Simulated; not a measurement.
## linear In chain under tension and compression

Aim: how do moment and conductance of the linear In chain follow its length?

Calculated with an electronic-structure code; DFT PBE, plane waves, PAW; relaxation of a chain's period, in the first sound run; inputs show where later runs differ.

## 1. Starting point

The cell holds 1 atom: 1 In. Its edges and angles: a = 7.500 Å, b = 7.500 Å, c = 2.641 Å, α = 90.0°, β = 90.0°, γ = 90.0°. Vacuum lies along a and b. The structure's axis is c.

## 2. The relaxed wire

Band widths follow the bond lengths, so the chain is relaxed first. The atoms and the third cell vector are free; the box across stays fixed as vacuum. Moments are seeded so that a magnetic state can form if it lies lower. A Fermi-Dirac smearing is set since the result may be a metal. The pressure printed is a third of the stress's trace over the whole box, vacuum included; only the stress along the axis is relaxed.

input.yaml reads:

```yaml
crystal:
  lattice:
    - [7.5, 0.0, 0.0]
    - [0.0, 7.5, 0.0]
    - [0.0, 0.0, 2.6412]
  atoms:
    - { symbol: In, position: [0.5, 0.5, 0.0], spin: 0.5 }
magnetization:
  spin_polarized: true
kpoints:
  mp_grid: { grid: [1, 1, 31] }
scf:
  occupations: { method: fermi_dirac, width: 0.05 }
hamiltonian:
  xc: pbe
relax:
  cell: { fix: [a, b, alpha, beta, gamma] }
  max_steps: 60
```

Command:

```
> dft run input.yaml --threads 4 --pin off --max-ram 8192MiB --backend cpu --events-out ev --progress --plain --runs-dir out
```

Numbers of over 12 decimals in the logs are rounded to 6 here.

The log of the run:

```text
Engine: dft, x86_64-unknown-linux-gnu
Pseudopotentials: kind: paw
Pseudopotential: In, paw, valence charge 13, recommended cutoff 420 eV (normal), In.paw
Functional definition: PBE
  parameter kappa = 0.804
  parameter beta = 0.066725
  exchange = pbe_x(kappa = kappa, mu = beta*pi^2/3)
  correlation = pbe_c(beta = beta)
Crystal: 1 atoms, lattice volume = 148.567 Å³
Basis set: ecut = 420 eV, 2929 PW (Γ), exchange–correlation on 108×108×36 points (8 copies of the dense FFT grid, shifted against one another)
Bands: 11, of which v1, the nominal top of the filled ones, is band 7 counted from 1 (6 counted from 0)
Symmetry: 16 space group operations
Space group: P4/mmm (ITA 123), of the structure as read, at distance tolerance 5.3e-5 Å
Magnetic group: BNS 123.339 (UNI 999), of the structure as read, at distance tolerance 5.3e-5 Å
k-points: 16 of 31
Non-local potential: In, projectors of the file, l = 0: 2, l = 1: 2, l = 2: 2, l = 3: 2
PAW form: soft (Blöchl's): semilocal exchange-correlation on the pseudo side does not see the compensation charge
PAW one-centre angular grid: In, 590 points (default); XC on 64 Gauss nodes
Initial density: superposition of atomic densities (neutral atoms: chi_scale 0, normalization atom)
Starting moments: Σ|m| = 0.5 μB on 1 of 1 site
Initial wavefunctions: pseudopotential atomic-orbital guess
Functional: x = pbe(κ = 0.804, μ = 0.219515), c = pbe(β = 0.066725)
iter 1 solved again at ethr=1.43e-3 eV; its pass at ethr=3.10e-3 eV (dr2=1.86e-1 eV) is discarded
SCF iter   1: F=—  HF=-5596.550848 eV  |F-HF|=—  |Δ(HF+E_count)|=         —  Δρ=1.19e-2 (↑1.19e-2 ↓1.04e-2)  dr2=1.89e-1  dr2_m=1.41e-1  M=0.083 μB ∫|m|=0.083 μB  β_m=0.30  ethr=1.43e-3  ⟨swp⟩=1.0  Hψ=2921  notcnv=0
preconditioner: auto → LDOS  [metal: Δε(μ)=0.072 eV  Ē_g=16.227 eV  σ=0.050 eV  W_gap=0.33  n_scr=12 (ndim 8)  ℏωp=11.0 eV  f_vac=0.601  D(μ)=1.51/eV (n_scr^D=8)]
spin=Collinear: LDOS preconditioning applied to the charge; magnetization (m = ρ↑ − ρ↓) channel mixes plain (no charge-response kernel on spin).
SCF iter   2: F=—  HF=-5596.533653 eV  |F-HF|=—  |Δ(HF+E_count)|=   1.72e-2  Δρ=7.96e-3 (↑7.96e-3 ↓7.76e-3)  dr2=9.62e-2  dr2_m=7.08e-2  M=0.070 μB ∫|m|=0.070 μB  β_m=0.30  ethr=1.43e-3  ⟨swp⟩=1.9  Hψ=430  notcnv=0
SCF iter   3: F=—  HF=-5596.512892 eV  |F-HF|=—  |Δ(HF+E_count)|=   2.08e-2  Δρ=5.91e-3 (↑4.49e-3 ↓5.91e-3)  dr2=1.06e-2  dr2_m=3.56e-2  M=0.060 μB ∫|m|=0.060 μB  β_m=0.30  ethr=7.40e-4  ⟨swp⟩=2.7  Hψ=712  notcnv=0
SCF iter   4: F=—  HF=-5596.518909 eV  |F-HF|=—  |Δ(HF+E_count)|=   6.02e-3  Δρ=3.93e-3 (↑3.93e-3 ↓3.39e-3)  dr2=2.87e-3  dr2_m=1.79e-2  M=0.052 μB ∫|m|=0.052 μB  β_m=0.30  ethr=8.12e-5  ⟨swp⟩=2.0  Hψ=705  notcnv=0
SCF iter   5: F=—  HF=-5596.520761 eV  |F-HF|=—  |Δ(HF+E_count)|=   1.85e-3  Δρ=2.71e-3 (↑2.71e-3 ↓2.48e-3)  dr2=9.77e-4  dr2_m=9.04e-3  M=0.045 μB ∫|m|=0.045 μB  β_m=0.30  ethr=2.21e-5  ⟨swp⟩=2.9  Hψ=591  notcnv=0
SCF iter   6: F=—  HF=-5596.522009 eV  |F-HF|=—  |Δ(HF+E_count)|=   1.25e-3  Δρ=1.84e-3 (↑1.84e-3 ↓1.83e-3)  dr2=5.06e-5  dr2_m=4.56e-3  M=0.039 μB ∫|m|=0.039 μB  β_m=0.30  ethr=7.52e-6  ⟨swp⟩=2.4  Hψ=599  notcnv=0
SCF iter   7: F=—  HF=-5596.522606 eV  |F-HF|=—  |Δ(HF+E_count)|=   5.97e-4  Δρ=1.30e-3 (↑1.30e-3 ↓1.30e-3)  dr2=1.87e-5  dr2_m=2.30e-3  M=0.034 μB ∫|m|=0.035 μB  β_m=0.30  ethr=3.89e-7  ⟨swp⟩=1.7  Hψ=421  notcnv=0
Mixer restart at iter 7: flushing history
spin-set hold released at iteration 7 (site moments contracting): the magnetisation degrees of freedom join the quasi-Newton model from the next iteration; the mixer history was flushed
SCF iter   8: F=—  HF=-5596.522915 eV  |F-HF|=—  |Δ(HF+E_count)|=   3.09e-4  Δρ=9.28e-4 (↑9.28e-4 ↓9.26e-4)  dr2=1.11e-5  dr2_m=1.17e-3  M=0.030 μB ∫|m|=0.030 μB  β_m=0.65  ethr=1.44e-7  ⟨swp⟩=1.3  Hψ=372  notcnv=0
SCF iter   9: F=—  HF=-5596.523336 eV  |F-HF|=—  |Δ(HF+E_count)|=   4.20e-4  Δρ=6.13e-5 (↑5.54e-5 ↓6.13e-5)  dr2=5.36e-7  dr2_m=4.58e-6  M=0.015 μB ∫|m|=0.016 μB  β_m=0.82  ethr=8.54e-8  ⟨swp⟩=2.5  Hψ=676  notcnv=0
SCF iter  10: F=—  HF=-5596.523368 eV  |F-HF|=—  |Δ(HF+E_count)|=   3.24e-5  Δρ=4.13e-5 (↑3.81e-5 ↓4.13e-5)  dr2=1.28e-7  dr2_m=2.14e-6  M=0.010 μB ∫|m|=0.011 μB  β_m=0.91  ethr=4.12e-9  ⟨swp⟩=2.6  Hψ=598  notcnv=0
SCF iter  11: F=—  HF=-5596.523395 eV  |F-HF|=—  |Δ(HF+E_count)|=   2.68e-5  Δρ=5.14e-6 (↑5.14e-6 ↓4.11e-6)  dr2=4.34e-8  dr2_m=1.63e-8  M=0.001 μB ∫|m|=0.001 μB  β_m=0.96  ethr=7.69e-10  ⟨swp⟩=5.8  Hψ=1253  notcnv=0
SCF iter  12: F=—  HF=-5596.523395 eV  |F-HF|=—  |Δ(HF+E_count)|=   2.28e-7  Δρ=2.52e-6 (↑2.52e-6 ↓2.48e-6)  dr2=3.09e-8  dr2_m=9.15e-10  M=0.000 μB ∫|m|=0.000 μB  β_m=0.82  ethr=3.34e-10  ⟨swp⟩=4.0  Hψ=1037  notcnv=0
SCF iter  13: F=—  HF=-5596.523395 eV  |F-HF|=—  |Δ(HF+E_count)|=  3.96e-10  Δρ=5.69e-7 (↑5.69e-7 ↓3.07e-7)  dr2=1.51e-9  dr2_m=1.29e-10  M=0.000 μB ∫|m|=0.000 μB  β_m=0.91  ethr=2.38e-10  ⟨swp⟩=3.8  Hψ=941  notcnv=0
SCF iter  14: F=-5596.523395 eV  HF=-5596.523395 eV  |F-HF|=1.82e-11  |Δ(HF+E_count)|=   2.23e-9  Δρ=8.32e-8 (↑8.32e-8 ↓6.36e-8)  dr2=7.81e-11  dr2_m=1.45e-12  M=0.000 μB ∫|m|=0.000 μB  ethr=1.16e-11  ⟨swp⟩=3.0  Hψ=813  notcnv=0
WARN: the starting moments were not kept: the SCF closed with an absolute magnetisation of 4.5e-6 μB, where they sum to 0.5 μB in size (1 site). That is at most 0.1 of that sum. Measured as dr2_m measures the in/out step, that magnetisation stands 1.1e-12 eV from none, at or under the dr2_threshold of 1.0e-7 eV: it is no larger than a step whose dr2_m would equal this threshold. The system may hold no moment; this SC [...]
SCF 1 converged in 14 iterations: F = -5596.523395 eV  dr2 = 7.81e-11
  greatest PAW one-centre occupation: 0.982 electrons in one spin orbital (limit 2), on the In atom at site 0 (counted from 0), in its partial waves of l = 2
relax step   1: F+E_penalty+E_count = -5596.52339507 eV  Δ(F+E_penalty+E_count) = +0.000e0 eV  max|allowed force component| = 0.000e0 eV/Å  Δτ_max = 0.0000 Å  P = +0.879 GPa  Ω = 148.567 Å³  fix = [a, b, alpha, beta, gamma]  reactions: a +0.205, b +0.205 GPa  (14 SCF iters, dr2 threshold 1.00e-7 eV, accepted)
Crystal: 1 atoms, lattice volume = 154.362 Å³
Basis set: ecut = 420 eV, 3073 PW (Γ), exchange–correlation on 108×108×36 points (8 copies of the dense FFT grid, shifted against one another)
Initial density: handed on by an earlier stage of this run
Starting moments: Σ|m| = 0.5 μB on 1 of 1 site; this step starts from the density that it was given
Initial wavefunctions: those handed on with the density
[...]
SCF iter   9: F=-5596.611584 eV  HF=-5596.611584 eV  |F-HF|=9.49e-10  |Δ(HF+E_count)|=   2.25e-9  Δρ=3.61e-7 (↑3.61e-7 ↓3.59e-7)  dr2=1.34e-13  dr2_m=1.91e-10  M=-0.004 μB ∫|m|=0.004 μB  β_m=0.99  ethr=1.00e-12  ⟨swp⟩=1.0  Hψ=1046  notcnv=0
iter 10 did not close the SCF: its close was put off for a magnetic moment that had not settled (scf_convergence_deferred on its scf_iter line)
SCF iter  10: F=-5596.611584 eV  HF=-5596.611584 eV  |F-HF|=8.78e-10  |Δ(HF+E_count)|=   4.94e-9  Δρ=3.47e-7 (↑3.47e-7 ↓3.47e-7)  dr2=4.61e-13  dr2_m=1.77e-10  M=-0.004 μB ∫|m|=0.004 μB  β_m=1.00  ethr=1.00e-12  ⟨swp⟩=1.0  Hψ=1090  notcnv=0
SCF iter  11: F=-5596.611584 eV  HF=-5596.611584 eV  |F-HF|=6.46e-11  |Δ(HF+E_count)|=   5.93e-8  Δρ=8.39e-8 (↑8.39e-8 ↓7.93e-8)  dr2=5.49e-12  dr2_m=8.41e-12  M=-0.001 μB ∫|m|=0.001 μB  ethr=1.00e-12  ⟨swp⟩=1.0  Hψ=1336  notcnv=0
the starting moments were not kept: the SCF closed with an absolute magnetisation of 9.2e-4 μB, where they sum to 0.5 μB in size (1 site). That is at most 0.1 of that sum. Measured as dr2_m measures the in/out step, that magnetisation stands 4.0e-8 eV from none, at or under the dr2_threshold of 1.0e-7 eV: it is no larger than a step whose dr2_m would equal this threshold.
SCF 3 converged in 11 iterations: F = -5596.611584 eV  dr2 = 5.49e-12
relax step   3: F+E_penalty+E_count = -5596.61158436 eV  Δ(F+E_penalty+E_count) = -3.801e-2 eV  max|allowed force component| = 0.000e0 eV/Å  Δτ_max = 0.0000 Å  P = +0.231 GPa  Ω = 160.757 Å³  energy of the carried Pulay correction = -7.615e-4 eV  fix = [a, b, alpha, beta, gamma]  reactions: a +0.169, b +0.169 GPa  (11 SCF iters, dr2 threshold 1.00e-7 eV, accepted)
[...]
relax step   4: F+E_penalty+E_count = -5596.61289765 eV  Δ(F+E_penalty+E_count) = -1.313e-3 eV  max|allowed force component| = 0.000e0 eV/Å  Δτ_max = 0.0000 Å  P = +0.059 GPa  Ω = 163.556 Å³  energy of the carried Pulay correction = -9.270e-4 eV  fix = [a, b, alpha, beta, gamma]  reactions: a +0.168, b +0.168 GPa  (11 SCF iters, dr2 threshold 1.00e-7 eV, accepted)
[...]
relax step   5: F+E_penalty+E_count = -5596.61343924 eV  Δ(F+E_penalty+E_count) = -5.416e-4 eV  max|allowed force component| = 0.000e0 eV/Å  Δτ_max = 0.0000 Å  P = +0.106 GPa  Ω = 162.690 Å³  energy of the carried Pulay correction = -8.762e-4 eV  fix = [a, b, alpha, beta, gamma]  reactions: a +0.168, b +0.168 GPa  (6 SCF iters, dr2 threshold 6.35e-8 eV, accepted)
Basis set: ecut = 420 eV, 3185 PW (Γ), exchange–correlation on 108×108×40 points (8 copies of the dense FFT grid, shifted against one another)
Initial wavefunctions: pseudopotential atomic-orbital guess (no wavefunctions were taken with the density)
iter 1 solved again at ethr=3.87e-7 eV; its pass at ethr=3.10e-3 eV (dr2=5.03e-5 eV) is discarded
SCF iter   1: F=—  HF=-5596.613848 eV  |F-HF|=—  |Δ(HF+E_count)|=         —  Δρ=2.45e-5 (↑2.45e-5 ↓2.45e-5)  dr2=7.29e-7  dr2_m=2.66e-12  M=0.000 μB ∫|m|=0.000 μB  β_m=0.30  ethr=3.87e-7  ⟨swp⟩=2.8  Hψ=3196  notcnv=0
preconditioner: auto → LDOS  [metal: Δε(μ)=0.107 eV  Ē_g=15.656 eV  σ=0.050 eV  W_gap=0.41  n_scr=12 (ndim 8)  ℏωp=10.5 eV  f_vac=0.627  D(μ)=2.26/eV (n_scr^D=8)]
spin=Collinear: LDOS preconditioning applied to the charge; magnetization (m = ρ↑ − ρ↓) channel mixes plain (no charge-response kernel on spin).
SCF iter   2: F=—  HF=-5596.613848 eV  |F-HF|=—  |Δ(HF+E_count)|=   5.36e-7  Δρ=1.58e-5 (↑1.58e-5 ↓1.58e-5)  dr2=2.64e-7  dr2_m=2.13e-12  M=0.000 μB ∫|m|=0.000 μB  β_m=0.50  ethr=5.61e-9  ⟨swp⟩=2.1  Hψ=558  notcnv=0
SCF iter   3: F=—  HF=-5596.613857 eV  |F-HF|=—  |Δ(HF+E_count)|=   8.61e-6  Δρ=3.55e-6 (↑3.54e-6 ↓3.55e-6)  dr2=1.23e-8  dr2_m=1.34e-12  M=0.000 μB ∫|m|=0.000 μB  β_m=0.59  ethr=2.03e-9  ⟨swp⟩=2.1  Hψ=574  notcnv=0
SCF iter   4: F=—  HF=-5596.613857 eV  |F-HF|=—  |Δ(HF+E_count)|=   2.10e-7  Δρ=3.32e-7 (↑3.31e-7 ↓3.32e-7)  dr2=2.35e-10  dr2_m=1.26e-12  M=0.000 μB ∫|m|=0.000 μB  β_m=0.77  ethr=9.44e-11  ⟨swp⟩=2.0  Hψ=570  notcnv=0
SCF iter   5: F=—  HF=-5596.613859 eV  |F-HF|=—  |Δ(HF+E_count)|=   2.40e-6  Δρ=7.53e-8 (↑7.53e-8 ↓6.03e-8)  dr2=8.59e-11  dr2_m=1.24e-12  M=0.000 μB ∫|m|=0.000 μB  β_m=0.89  ethr=1.81e-12  ⟨swp⟩=3.4  Hψ=656  notcnv=0
SCF iter   6: F=—  HF=-5596.613859 eV  |F-HF|=—  |Δ(HF+E_count)|=  8.97e-10  Δρ=4.99e-8 (↑4.99e-8 ↓2.89e-8)  dr2=3.44e-11  dr2_m=1.25e-12  M=0.000 μB ∫|m|=0.000 μB  β_m=0.94  ethr=1.00e-12  ⟨swp⟩=2.0  Hψ=412  notcnv=0
SCF iter   7: F=-5596.613859 eV  HF=-5596.613859 eV  |F-HF|=2.73e-12  |Δ(HF+E_count)|=  1.73e-10  Δρ=3.53e-8 (↑3.53e-8 ↓2.64e-8)  dr2=3.39e-12  dr2_m=1.30e-12  M=0.000 μB ∫|m|=0.000 μB  ethr=1.00e-12  ⟨swp⟩=3.5  Hψ=1335  notcnv=0
the starting moments were not kept: the SCF closed with an absolute magnetisation of 4.8e-4 μB, where they sum to 0.5 μB in size (1 site). That is at most 0.1 of that sum.
SCF 6 converged in 7 iterations: F = -5596.613859 eV  dr2 = 3.39e-12
relax step   6: F+E_penalty+E_count = -5596.61385917 eV  Δ(F+E_penalty+E_count) = -4.199e-4 eV  max|allowed force component| = 0.000e0 eV/Å  Δτ_max = 0.0000 Å  P = +0.104 GPa  Ω = 162.690 Å³  fix = [a, b, alpha, beta, gamma]  reactions: a +0.167, b +0.167 GPa  stress off target by 2.34e-2 GPa on what of the cell is left free  SCF on the basis re-selected at this cell (its energy is not comparable with the rows above)  (7 SCF iters)
basis re-selected at this cell: Δ(F+E_penalty+E_count) = -4.199e-4 eV, ΔP = -0.003 GPa vs the last step (what re-selecting the basis moved, of the pressure what is left beyond the Pulay correction that the steps carried, after the strain that the cell walked since its last selection, with what the two solves' SCF thresholds leave and, on support functions, any second-order correction that the steps lacked; it is no measure of the basis error at this ecutwfc). The dense FFT grid was sized anew with the basis: this SCF ran on 54×54×20 points, the steps before it on 54×54×18, so part of this shift can come from that change (see relax.cell in the input reference). [rest of the remark cut]
SCF converged after 7 iterations
Magnetization: 0.0005 μB (6.5002 up, 6.4998 down)
Absolute magnetization: 0.0005 μB (∫|ρ↑−ρ↓|, with the PAW one-centre terms)
Spin contamination: 0.0000 ħ² per cell (⟨S²⟩ above its minimum at these occupations)
Per-site moments (μB) at R_I (Å): [(9.959072474433272e-5, 1.193062)]
Free energy (F): -5596.613859 eV
Harris-Foulkes:  -5596.613859 eV  (|F-HF|=2.73e-12)
Internal energy: -5596.595182 eV  (E = F + TS)
E sigma→0 (E₀):  -5596.604521 eV
Entropy (-TS):   -0.018677 eV (-18.677 meV/atom)
Fermi energy:    -1.149512 eV
--- Per-component energies (eV) ---
  E_band       = -173.940003
  E_kinetic    = 239.867277
  E_local      = -2491.471909  (includes V_loc(G=0)·N_el)
  E_nonlocal   = 365.517715
  E_hartree    = 1053.626959
  E_xc         = -214.760055
  E_vxc        = -98.067689  (∫ρ·V_xc dr)
  E_paw        = -4150.887999  (= ΣΔE_a)
  E_vpaw       = -297.039237  (= ΣTr[D̂ρ^β])
  E_aug_tail   = 0.000026  (compensation charges beyond the density's cutoff)
  E_ewald      = -398.487196
  E_smearing   = -0.018677  (= −TS)
  E_closure    = 0.000000  (closes the sum)
  Σ components = -5596.613859   (vs F -5596.613859, Δ=0.00e0)
--- Forces (eV/Å), atoms counted from 1 ---
  atom   1  In     0.00000000     0.00000000     0.00000000
  max |Σ_I F_I| component: 0.00e0 eV/Å
--- Stress (GPa, compression-positive) ---
        0.166979       0.000000       0.000000
        0.000000       0.166979       0.000000
        0.000000       0.000000      -0.023359
  P = ⅓ Tr σ = 0.1035 GPa (1.035 kbar)
--- Relaxed structure (5 steps of the walk, 5 accepted, 1 SCFs on fresh bases) ---
  F+E_penalty+E_count = -5596.61385917 eV   max|allowed force component| = 0.000e0 eV/Å   (the final SCF, on the basis selected at the relaxed cell)
  cell:  # Å, volume = 162.6903 Å³
    - [7.5, 0.0, 0.0]
    - [0.0, 7.5, 0.0]
    - [0.0, 0.0, 2.892272]
  atoms:
    - { symbol: In, position: [0.5, 0.5, 0.0] }
```

Run time: 14 s. Hardware: 4 threads of AMD EPYC 7R43, shared host; peak memory 0.41 GiB; 46 s of CPU time.

Step by step:

```csv
step,energy less that of the first step (eV),largest force component (eV/Å),pressure (GPa),volume (Å³)
1,0.0000,0.0000,0.88,148.57
2,-0.0502,0.0000,0.51,154.36
3,-0.0882,0.0000,0.23,160.76
4,-0.0895,0.0000,0.06,163.56
5,-0.0900,0.0000,0.11,162.69
6*,-0.0905,0.0000,0.10,162.69
```

Relaxation steps marked * repeat the geometry before them on a plane-wave basis chosen anew for their cell, so energy and pressure can jump there.

```csv
cell as run,before,after,change
c (Å),2.641,2.892,+9.5 %
```

The relaxed structure:

```xyz
1
Lattice="7.5000 0.0000 0.0000 0.0000 7.5000 0.0000 0.0000 0.0000 2.8923" Properties=species:S:1:pos:R:3
In    3.7500    3.7500    0.0000
```

Numbers from this step:

| Quantity | Value |
| --- | --- |
| energy at zero smearing | -5596.6045 eV |
| cell length along the wire | 2.892 Å |

The cell's length comes to 2.892 Å with no moment.

## 3. The chain at a fixed length, period over the relaxed period 0.88, k-mesh 1×1×32

This step: DFT PBE, plane waves, PAW; channels and complex bands of a perfect chain.

The period is set to 0.88 times the relaxed one: shorter bonds widen the bands.

The cell differs from the one that the last finished run ended in (c 2.892 → 2.545 Å).

input.yaml, the sections that differ from step 2:

```yaml
crystal:
  lattice:
    - [7.5, 0.0, 0.0]
    - [0.0, 7.5, 0.0]
    - [0.0, 0.0, 2.5451995488]
  atoms:
    - { symbol: In, position: [0.5, 0.5, 0.0], spin: 0.5 }
kpoints:
  mp_grid: { grid: [1, 1, 32] }
output:
  transmission:
    e_range: [-2, 2]
    de: 0.035
    kmesh: [1, 1]
    reduced_basis: true
    leads: [[0, 0]]
  stress: true
# magnetization, scf, hamiltonian: as in step 2
# relax: removed
```

The log of the run:

```text
[...]
Crystal: 1 atoms, lattice volume = 143.167 Å³
Basis set: ecut = 420 eV, 2817 PW (Γ)
Bands: 11, of which v1, the nominal top of the filled ones, is band 7 counted from 1 (6 counted from 0)
Symmetry: 16 space group operations
[...]
k-points: 17 of 32
[...]
Starting moments: Σ|m| = 0.5 μB on 1 of 1 site
[...]
SCF iter  14: F=-5596.441740 eV  HF=-5596.441740 eV  |F-HF|=5.25e-10  |Δ(HF+E_count)|=  7.85e-10  Δρ=2.60e-7 (↑2.47e-7 ↓2.60e-7)  dr2=1.08e-9  dr2_m=5.98e-12  M=0.000 μB ∫|m|=0.000 μB  ethr=9.13e-11  ⟨swp⟩=4.0  Hψ=1314  notcnv=0
SCF 1 converged in 14 iterations: F = -5596.441740 eV  dr2 = 1.08e-9
[...]
transmission: 8 of 48 steps passed
transmission: 12 of 48 steps passed
[...]
transmission: 48 of 48 steps passed
SCF converged after 14 iterations
Magnetization: 0.0000 μB (6.5000 up, 6.5000 down)
Absolute magnetization: 0.0000 μB (∫|ρ↑−ρ↓|, with the PAW one-centre terms)
[...]
Per-site moments (μB) at R_I (Å): [(3.5149030010857115e-6, 1.04989481388)]
Free energy (F): -5596.441740 eV
[...]
Internal energy: -5596.429818 eV  (E = F + TS)
E sigma→0 (E₀):  -5596.435779 eV
Entropy (-TS):   -0.011922 eV (-11.922 meV/atom)
Fermi energy:    -1.218446 eV
[...]
--- Stress (GPa, compression-positive) ---
        0.237347       0.000000       0.000000
        0.000000       0.237347       0.000000
        0.000000       0.000000       2.469396
  P = ⅓ Tr σ = 0.9814 GPa (9.814 kbar)
--- Band table (eV; the first three rows and the last of 34) ---
  k-point 0 ↑: bands = [... 3 lower, -15.7261, -15.7261, -8.1988, -1.6703, -1.6703, 1.4425, 2.7285, 4.2730]
  k-point 1 ↑: bands = [... 3 lower, -15.7361, -15.7361, -8.1781, -1.6412, -1.6412, 1.4644, 2.7506, 4.2944]
  k-point 2 ↑: bands = [... 3 lower, -15.7654, -15.7654, -8.1158, -1.5546, -1.5546, 1.5302, 2.8170, 4.3587]
  k-point 16 ↓: bands = [... 3 lower, -16.0806, -15.3532, -2.5325, -1.1378, 3.7092, 3.7092, 6.1987, 6.1987]
--- Transmission ---
  basis      : 497 plane waves across, 4 finite elements along
  points     : 1, standing for a mesh of 1 x 1
  filling    : by the input's occupations and mesh, since the crystals that have channels conduct as metals do. If one of these is a semiconductor, that mesh has misplaced its level
  energies   : 115 from -2.000000 to 1.990000 eV about the Fermi level, 0.035000 eV apart; the leads are filled to 0.000000 eV, and channels, transmission and decay are at -0.005000 eV
  crystal 0  : In1, at the sites [0, 0], period 2.5452 Å: whole cells are its period
    offset         : up to 0.0000 Å between an atom of the period and one for which it stands
    filled         : 5.1 meV under the level at which it is neutral
    channels       : 2.000000e0 up, 2.000000e0 down
    conductance    : 2.8133e14 S/m² at 300 K; may be off by some 0.0 % by where its bands' edges are placed, 0.4 % from the distance to neutral
```

Wall time 51 s (4 threads); peak memory 0.5 GiB; 2.7 min of CPU time.

In the SCF lines HF is the Harris–Foulkes energy and dr2 the Hartree energy of the density residual, in eV; the loop may stop once dr2 is under the threshold and the program's other checks hold. Hψ counts applications of the Hamiltonian.

This step gave:

```yaml
energy_at_zero_smearing: -5596.4358 eV
channels_at_the_energy_nearest_the_fermi_level_spin_up: 2
channels_at_the_energy_nearest_the_fermi_level_spin_down: 2
conductance_of_the_lead_as_this_run_defines_it: 2.042 G₀
band_gap: 0 eV
```

Open channels of the lead against energy, zero at the Fermi level:

```csv
energy (eV),spin up,spin down
-2.000,1,1
-1.895,1,1
-1.790,1,1
-1.685,1,1
-1.615,1,1
-1.510,1,1
-1.405,1,1
-1.300,0,0
-1.195,0,0
-1.090,0,0
-0.985,0,0
-0.915,0,0
-0.810,0,0
-0.705,0,0
-0.600,0,0
-0.495,0,0
-0.390,2,2
-0.285,2,2
-0.215,2,2
-0.110,2,2
-0.005,2,2
0.100,3,3
0.205,3,3
0.310,3,3
0.415,3,3
0.485,3,3
0.590,3,3
0.695,3,3
0.800,3,3
0.905,3,3
1.010,3,3
1.115,3,3
1.185,3,3
1.290,3,3
1.395,3,3
1.500,3,3
1.605,3,3
1.710,3,3
1.815,3,3
1.885,3,3
```

At the computed energy nearest the Fermi level there are 2 spin-up and 2 spin-down channels, and the thermal average gives 2.04 G₀.

(Continued in part 2 of 2.)

[Logs are printed without paths, hosts, clocks, repeated set-up lines and the standing remarks that a program may print on its own settings, such as how far it seeks lower states.]

[Hosts, paths, dates, database ids (printed as entryN), source tags and the programs' standing remarks are cut or masked in the printed files.]
